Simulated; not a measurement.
# 1T-TaSSe under 1T-TaSe2, AA: dipole of the cell against applied field, fitted and tested on a withheld row

System: 1T-TaSSe under 1T-TaSe2, AA, 3 Se, 2 Ta and 1 S in the cell. Cell as run: a = 3.413, b = 3.413, c = 27.315 Å, angles 90.0, 90.0, 120.0°, 6 atoms. From the study “Stack of 1T-TaSSe under 1T-TaSe2, unshifted in a perpendicular field”.

Method: plane-wave DFT, PBE-D3(BJ), built-in PAW; response to a field along the normal, atoms held. The program's warnings: xc potential rough in thin density. There is no gap over 0.03 eV, with or without the field. The first relaxation ran with spin and lost its moment, and the later runs have none; other magnetic states were not tried. Spin-orbit coupling is left out, which matters for the bands of elements this heavy.

Computed values, one withheld:

```tsv
applied field (V/Å)	dipole of the cell (e·Å)
-0.3	-0.1945
-0.1	-0.0659
0	?
0.1	0.0627
0.5	0.3200
```

**Question.** What dipole of the cell should the row at applied field = 0 V/Å hold? Fit a suitable law to the other rows.

**Law.** In a weak field the induced dipole is proportional to the field, so the points should lie on a straight line whose intercept is the permanent dipole. In symbols, p = c0 + c1 F, with dipole of the cell in e·Å.

**Fit.** Least squares on 4 rows: the means are 0.05 for F and 0.030575 for the value; the sums about the means are Sxx = 0.35 and Sxy = 0.225095. So c1 = Sxy/Sxx = 0.643129 and c0 = 0.030575 − c1 × 0.05 = -0.0015814.

```tsv
applied field (V/Å)	computed	fit	computed − fit
-0.3	-0.1945	-0.19452	0.00002
-0.1	-0.0659	-0.06589	-0.00001
0.1	0.0627	0.06273	-0.00003
0.5	0.3200	0.31998	0.00002
```

The slope, 0.643 e Å²/V, is the response of the cell; times 14.40 eV Å it is a polarisability volume α of 9.26 Å³. Over the cell's area of 10.09 Å², 4πα/A = 11.5 Å, which in a slab model is d (1 − 1/ε).

**Prediction.** At applied field = 0 V/Å the law predicts -0.00158 e·Å. The computed value is -0.0016 e·Å, within one unit of its last digit of the prediction. The row lies between fitted rows, so this is an interpolation. The miss is of the size of the rounding of the printed values.

Wall times in the study that this comes from, which may hold more runs than are used here (PBE-D3(BJ), Ta2Se3S, 6 atoms, k-mesh 18×18×1, cutoff 420 eV), all on 4 threads of Arm Neoverse V2, shared host:

| run | runs | wall time |
| --- | --- | --- |
| SCF, bands and DOS | 2 | 29 to 33 s each |
| SCF and bands | 3 | 20 to 21 s each |

[Logs are printed without paths, hosts, clocks, repeated set-up lines and the standing remarks that a program may print on its own settings, such as how far it seeks lower states.]

[Hosts, paths, dates, database ids (printed as entryN), source tags and the programs' standing remarks are cut or masked in the printed files.]

[Maps of the electrostatic potential energy from the program leave out the sawtooth potential of an applied field or a dipole correction, so their vacuum need not be flat; planar profiles and work functions include it.]
